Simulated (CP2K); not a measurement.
Two runs for the N K edge of fumaronitrile. Run A: CP2K XAS_TDP, all-electron GAPW, PBEh(45%), aug-cc-pVDZ, TDA, no relativity. Run B differs in one setting.

First lines with a strength over 0.0015. A:

```csv
atom,energy (eV),states,"strength, one atom"
"N1 (bonded to C), 2 alike",394.63,1,0.0449
,395.73,1,0.0559
,399.78,1,0.0130
,401.14,1,0.0016
,401.99,1,0.0017
```

B:

```csv
atom,energy (eV),states,"strength, one atom"
"N1 (bonded to C), 2 alike",399.88,1,0.0444
,400.98,1,0.0551
,405.03,1,0.0128
,406.38,1,0.0016
,407.24,1,0.0016
```

Q: Which was it: scalar relativity switched on, the basis, GW2X switched on, the functional?

GW2X switched on. GW2X shifts an atom's lines together and keeps their spacings. Against PBEh(45%) in aug-cc-pVDZ, the leading line moves by +5.25 eV, to 399.88 eV.

Wall times of the underlying runs (CP2K, core-level spectrum, PBEh(45%), all-electron, C4H2N2, 8 atoms, basis aug-cc-pVDZ): 2 runs, 18 to 67 s each, on 2 threads of Arm Neoverse V1, shared host.

[Banner, clock and machine lines of the logs are left out without a mark of their own.]

[Logs are printed without paths, hosts, clocks, repeated set-up lines and the standing remarks that a program may print on its own settings, such as how far it seeks lower states.]

[Hosts, paths, dates, database ids (printed as entryN), source tags and the programs' standing remarks are cut or masked in the printed files.]
